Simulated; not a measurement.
# Quasiparticle gap of Y2CF2 (MXene monolayer)

How far does one-shot GW move the PBE gap of Y2CF2 (MXene monolayer)?

Program: an electronic-structure code. Level of theory: PBE, then G0W0 on it, plane waves, PAW. Results are calculated unless marked as measured.

This is a report of a sequence of runs, with most program output left out.

## 1. The structure

The cell holds 5 atoms: 1 C, 2 Y and 2 F. Its edges and angles: a = 3.555 Å, b = 3.555 Å, c = 33.400 Å, α = 90.0°, β = 90.0°, γ = 120.0°. Vacuum lies along c.

Structure file:

```cif
data_structure
_symmetry_space_group_name_H-M 'P 1'
_symmetry_Int_Tables_number 1
_cell_length_a 3.5546
_cell_length_b 3.5546
_cell_length_c 33.4000
_cell_angle_alpha 90.000
_cell_angle_beta 90.000
_cell_angle_gamma 120.000
_cell_volume 365.47
loop_
_atom_site_label
_atom_site_type_symbol
_atom_site_fract_x
_atom_site_fract_y
_atom_site_fract_z
_atom_site_occupancy
C1 C 0.00000 0.00000 0.50000 1
Y2 Y 0.33333 0.66667 0.54105 1
Y3 Y 0.66667 0.33333 0.45895 1
F4 F 0.66667 0.33333 0.57626 1
F5 F 0.33333 0.66667 0.42374 1
```

The structure was relaxed with PBE-D3(BJ). The runs that relaxed it are not among those shown. The default PAW set here is soft_2. Its files were made with PBE. The Coulomb interaction is cut off across the vacuum.

## 2. The PBE band structure

Levels along a band path and on the mesh show where this functional puts the band edges.

This step: DFT, PBE, plane waves, PAW.

Input file input.yaml:

```yaml
crystal:
  lattice:
    - [3.5545917742, 0.0, 0.0]
    - [-1.7772958871, 3.0783667766, 0.0]
    - [0.0, 0.0, 33.4]
  atoms:
    - { symbol: C, position: [0.0, 0.0, 0.5] }
    - { symbol: "Y", position: [0.3333333333, 0.6666666667, 0.5410538645] }
    - { symbol: "Y", position: [0.6666666667, 0.3333333333, 0.4589461355] }
    - { symbol: F, position: [0.6666666667, 0.3333333333, 0.5762566794] }
    - { symbol: F, position: [0.3333333333, 0.6666666667, 0.4237433206] }
  periodic: [true, true, false]
kpoints:
  mp_grid: { grid: [6, 6, 1] }
  band_path:
    path:
      - [0, 0, 0]
      - [0.5, 0, 0]
      - [0.3333333333333, 0.3333333333333, 0]
      - [0, 0, 0]
    npoints: 10
hamiltonian:
  xc: pbe
scf:
  occupations: { method: fermi_dirac, width: 0.02 }
  n_extra_bands: 5
output:
  eigenvalues: true
  write_density: true
  write_potential: true
  elf: true
  volumetric_format: npy
```

Launch:

```console
$ dft run input.yaml --threads 4 --pin off --max-ram 17510MiB --backend cpu --events-out ev --progress --plain --runs-dir out
```

Run time: 3.5 s. Hardware: 4 threads of Arm Neoverse V1, shared host; peak memory 0.65 GiB.

Numbers from this step:

```
filled bands                    : 20
gap                             : 1.111 eV
valence top at                  : Γ
conduction bottom at            : k = (0.000, -0.500, 0.000)
least direct gap                : 1.277 eV
cell height                     : 33.4 Å
thickness between outer atoms   : 5.094 Å
ionisation potential (top face) : 4.278 eV
electron affinity (top face)    : 3.168 eV
```

Over mesh and path the gap is 1.111 eV, from k = Γ to k = (0.000, -0.500, 0.000). The least direct gap found is 1.277 eV, at k = (0.500, 0.000, 0.000). The program's warnings for this run: xc potential rough in thin density.

Electronic bands along the path, in eV, zero at the top of the highest nominally filled band:

| point | band 17 | band 18 | band 19 | band 20 | band 21 | band 22 | band 23 | band 24 |
| --- | --- | --- | --- | --- | --- | --- | --- | --- |
| Γ | -5.60 | -1.50 | 0.00 | 0.00 | 2.83 | 3.00 | 3.17 | 3.17 |
| halfway | -5.56 | -1.15 | -0.92 | -0.13 | 1.88 | 3.42 | 3.86 | 3.99 |
| M | -5.53 | -1.59 | -0.63 | -0.17 | 1.11 | 4.33 | 4.89 | 5.08 |
| halfway | -5.52 | -1.50 | -0.73 | -0.62 | 1.99 | 4.23 | 4.50 | 4.82 |
| K | -5.53 | -1.24 | -1.24 | -0.62 | 3.01 | 3.99 | 3.99 | 4.66 |
| halfway | -5.57 | -1.14 | -0.89 | -0.45 | 2.64 | 2.65 | 3.94 | 4.10 |
| Γ | -5.60 | -1.50 | 0.00 | 0.00 | 2.83 | 3.00 | 3.17 | 3.17 |

Valence density in the ca plane at fractional y = 0.333, with atoms of Y and F within 0.2 Å of it. It is the smooth field of the valence electrons, not physical close to the nuclei.

Ten steps, logarithmic in the rise over the least value, from '0' (0 e/Å³) to '9' (10 e/Å³), each cell a mean:
```
00000000000000000000113444222211123321000000
00000000000000000000125776421111257752000000
00000000000000000000136777521111379973100000
00000000000000000000136777521111369963000000
00000000000000000000024665321111235531000000
00000000000000000000112332222222222210000000
00000000000000000001121112233333321000000000
00000000000000000001221112233333321000000000
00000000000000000001111122222222211100000000
```
Columns run along c (16.0 Å, from fractional 0.20 to 0.68 of the cell), rows up along a (3.6 Å). Atoms in or near the plane, at fractional coordinates: Y at (0.46, 0.67), F at (0.58, 0.67).

Electrostatic potential energy in the ca plane at fractional y = 0.333, with atoms of Y and F within 0.2 Å of it. With pseudopotentials it is smooth inside the atoms' cores, unlike the true potential.

Ten even steps from '0' (-48 eV) to '9' (0 eV), each cell a mean:
```
99999999999999999999986445899988889999999999
99999999999999999999872000489999973379999999
99999999999999999999850000279999930039999999
99999999999999999999861000379999950059999999
99999999999999999999874112689998887799999999
99999999999999999999988767899988889999999999
99999999999999999999999889999877778999999999
99999999999999999999999999999876678999999999
99999999999999999999998888999987788999999999
```
Columns run along c (16.0 Å, from fractional 0.20 to 0.68 of the cell; values clipped at the 3rd and 97th percentile), rows up along a (3.6 Å). Atoms in or near the plane, at fractional coordinates: Y at (0.46, 0.67), F at (0.58, 0.67).

## 3. One-shot GW

G0W0 replaces the xc potential by a self-energy built once from the orbitals of the start. Levels are corrected in the window of bands that the input names, at points of the mesh.

This step: G0W0 on PBE, plane waves, PAW.

input.yaml, the sections that differ from step 2:

```yaml
kpoints:
  mp_grid: { grid: [6, 6, 1] }
scf:
  occupations: { method: fixed }
  convergence: { dr2_threshold: 1.0e-10 }
gw:
  n_empty_bands: 338
  ecut_chi: 55.0
  qp_bands: [v2, c2]
  qp_kpoints: band_edges
  screening: { model: contour_deformation }
# crystal, hamiltonian: as in step 2
# output: removed
```

The job ended after 1.9 min (4 threads; peak memory 2.3 GiB; 7.4 min of CPU time).

This step gave:

- bands summed: 358
- plane waves in the screening matrix: 341
- q-points in the mesh: 36
- G0W0 gap over the corrected points: 1.987 eV
- k of the valence top: 0, 0, 0
- k of the conduction bottom: 0, -0.5, 0
- starting gap on the mesh: 1.111 eV
- Z at the valence top: 0.6910
- Z at the conduction bottom: 0.7218
- least direct G0W0 gap over the corrected points: 2.171 eV

Over all 7 irreducible mesh points the G0W0 gap is 1.987 eV, from k = Γ to k = (0.000, -0.500, 0.000). The PBE gap of this run on the mesh is 1.111 eV. The two states that bound the G0W0 gap lie that far apart at the start, so the correction of the gap is 1.987 − 1.111 = +0.876 eV.

Labels follow the order of the start: v1 is the top filled band, c1 the lowest empty one; levels that stay degenerate share a row, the window can cut a multiplet, doubted levels are not marked in this list, bands outside the window were not corrected, and the list may be a part of the corrected levels. The levels before and after the correction (eV, zero at the valence-band top of each column):

|  | conduction bottom | valence top |
| --- | --- | --- |
| Kohn-Sham | 1.11 | 0.00 |
| G0W0 | 1.99 | 0.00 |

|  | level | occupation | energy (eV) |
| --- | --- | --- | --- |
| Kohn-Sham | Γ v2-v1 | 2 | 0.000 |
| Kohn-Sham | Γ c1 | 0 | 2.831 |
| Kohn-Sham | Γ c2 | 0 | 2.997 |
| Kohn-Sham | (0 -0.5 0) v2 | 2 | -0.628 |
| Kohn-Sham | (0 -0.5 0) v1 | 2 | -0.167 |
| Kohn-Sham | (0 -0.5 0) c1 | 0 | 1.111 |
| Kohn-Sham | (0 -0.5 0) c2 | 0 | 4.330 |
| G0W0 | Γ v2-v1 | 2 | 0.000 |
| G0W0 | Γ c1 | 0 | 3.456 |
| G0W0 | Γ c2 | 0 | 3.659 |
| G0W0 | (0 -0.5 0) v2 | 2 | -0.772 |
| G0W0 | (0 -0.5 0) v1 | 2 | -0.184 |
| G0W0 | (0 -0.5 0) c1 | 0 | 1.987 |
| G0W0 | (0 -0.5 0) c2 | 0 | 5.363 |

The parts of the quasiparticle energy for the two states that bound the G0W0 gap, in eV on the run's own scale (QP = start + Σx + Σc − Vxc, with Σc at the quasiparticle energy):

| edge | k | band | start | Σx | Σc | Vxc | Z | QP |
| --- | --- | --- | --- | --- | --- | --- | --- | --- |
| valence top | Γ | 19 | −4.278 | −17.163 | 1.861 | −15.153 | 0.691 | −4.428 |
| conduction bottom | (0.000, -0.500, 0.000) | 21 | −3.167 | −8.843 | −3.695 | −13.264 | 0.722 | −2.441 |

## 4. Spin-orbit coupling

This run has two-component orbitals with spin-orbit coupling.

This step: DFT, PBE with spin-orbit coupling, plane waves, PAW.

input.yaml, the sections that differ from step 3:

```yaml
kpoints:
  mp_grid: { grid: [6, 6, 1] }
  band_path:
    path:
      - [0.0, 0.0, 0.0]
      - [0.5, 0.0, 0.0]
      - [0.3333333333, 0.3333333333, 0.0]
      - [0.0, -0.5, 0.0]
    npoints: 1
scf:
  occupations: { method: fermi_dirac, width: 0.02 }
  n_extra_bands: 10
magnetization:
  noncollinear: true
  spin_orbit: true
output:
  eigenvalues: true
  write_density: true
  write_potential: true
  elf: true
  volumetric_format: npy
# crystal, hamiltonian: as in step 3
# gw: removed
```

Wall time 17 s (4 threads); peak memory 1.4 GiB.

This step gave:

```
gap                             : 1.108 eV
valence top at                  : Γ
conduction bottom at            : M
least direct gap                : 1.275 eV
cell height                     : 33.4 Å
thickness between outer atoms   : 5.094 Å
ionisation potential (top face) : 4.274 eV
electron affinity (top face)    : 3.166 eV
```

Over mesh and listed points the gap is 1.108 eV, from k = Γ to k = (0.500, 0.000, 0.000). The least direct gap found is 1.275 eV, at k = (0.500, 0.000, 0.000). PBE+SOC against PBE: 1.108 − 1.111 = −0.003 eV, with the same mesh, set of files (read in its fully relativistic form for the spin-orbit run) and cutoff, and both edges at the same k points. The spin-orbit run sees mesh and listed points alone, so its gap is an upper bound: the coupling can move an edge off these points, and the change over the zone, its sign included where it is small, is not known. The program's warnings for this run: xc potential rough in thin density.

## 5. The runs together

Each gap is the least one over the points named; times are wall times on shared hosts, not benchmarks. A G0W0 time includes the run's own self-consistent start. Runs with listed points see these and the mesh alone, so an edge that moves elsewhere is missed. Rows marked * are further runs, not shown as steps, whose inputs differ from the G0W0 step on the same start in the columns given; solver thresholds can differ too. Symmetry makes (0.000, -0.500, 0.000) and (0.500, 0.000, 0.000) one point.

| level | mesh | files, cutoff | bands summed, screening | points | gap (eV) | valence top | conduction bottom | least direct gap (eV) | time |
| --- | --- | --- | --- | --- | --- | --- | --- | --- | --- |
| PBE | 6×6×1 | soft_2 PAW, 420 eV | - | mesh and path | 1.111 | Γ | (0.000, -0.500, 0.000) | 1.277 | 3.5 s |
| PBE+SOC | 6×6×1 | soft_2 PAW, 420 eV | - | mesh and listed points | 1.108 | Γ | (0.500, 0.000, 0.000) | 1.275 | 17 s |
| G0W0@PBE* | 6×6×1 | soft_2 PAW, 420 eV | 156, 30 eV | all 7 irreducible mesh points | 1.862 | Γ | (0.000, -0.500, 0.000) | 2.025 | 32 s |
| G0W0@PBE | 6×6×1 | soft_2 PAW, 420 eV | 358, 55 eV | all 7 irreducible mesh points | 1.987 | Γ | (0.000, -0.500, 0.000) | 2.171 | 1.9 min |

## 6. What came out

```yaml
pbe_gap_over_mesh_and_path: 1.111 eV, from k = Γ to k = (0.000, -0.500, 0.000)
g0w0_pbe_gap_over_all_7_irreducible_mesh_points: 1.987 eV, from k = Γ to k = (0.000, -0.500, 0.000)
pbe_soc_gap_over_mesh_and_listed_points: 1.108 eV
gw_settings: 6×6×1 mesh, 338 empty bands, screening to 55 eV
known_limits: finite bands, screening cutoff and k mesh; no spin-orbit coupling in G0W0; screening cutoff under 40 eV in some runs
```

Over all 7 irreducible mesh points the G0W0 gap is 1.987 eV, from k = Γ to k = (0.000, -0.500, 0.000). The PBE gap of this run on the mesh is 1.111 eV. The two states that bound the G0W0 gap lie that far apart at the start, so the correction of the gap is 1.987 − 1.111 = +0.876 eV. The valence state moves by −4.428 − (−4.278) = −0.150 eV and the conduction state by −2.441 − (−3.167) = +0.726 eV, on the run's own scale; with 156 bands the edge states move by +0.133 and +0.884 eV, so the split between the edges depends on the bands and cutoff. Both edges that PBE shows over mesh and path lie at k points where levels were corrected. Levels at other points were not corrected, so a lower G0W0 gap elsewhere in the zone is not ruled out. From 156 bands and 30 eV to 358 bands and 55 eV the gap moves by 1.987 − 1.862 = +0.125 eV; bands and screening cutoff rise together, so their parts are not told apart. Two runs can't test a law of convergence, so the limit is not known. PBE+SOC against PBE: 1.108 − 1.111 = −0.003 eV, with the same mesh, set of files (read in its fully relativistic form for the spin-orbit run) and cutoff, and both edges at the same k points. The spin-orbit run sees mesh and listed points alone, so its gap is an upper bound: the coupling can move an edge off these points, and the change over the zone, its sign included where it is small, is not known. What spin-orbit coupling does to the G0W0 levels was not computed, so no sum with the G0W0 gap is formed. The G0W0 runs are scalar-relativistic. No pair of G0W0 runs that differ in the mesh alone is shown (6×6×1 is a supercell whose nearest images lie 21 Å apart), so the error from the mesh is not known here. G0W0 is shown with one set of atomic data (soft_2 PAW), so the error from the files is not known here. A screening cutoff under 40 eV is crude: G0W0@PBE with 156 bands at 30 eV.

[Paths, hosts, dates, memory and timing lines, banners, echoed tables and standing remarks are left out of the program output.]

[Logs are printed without paths, hosts, clocks, repeated set-up lines and the standing remarks that a program may print on its own settings, such as how far it seeks lower states.]

[Runs of the session that timed out or met a known fault of the program may be left out.]

[Cells called generated may have been cut or substituted from an entry of the Crystallography Open Database or the Materials Project.]

[Hosts, paths, dates, database ids (printed as entryN), source tags and the programs' standing remarks are cut or masked in the printed files.]
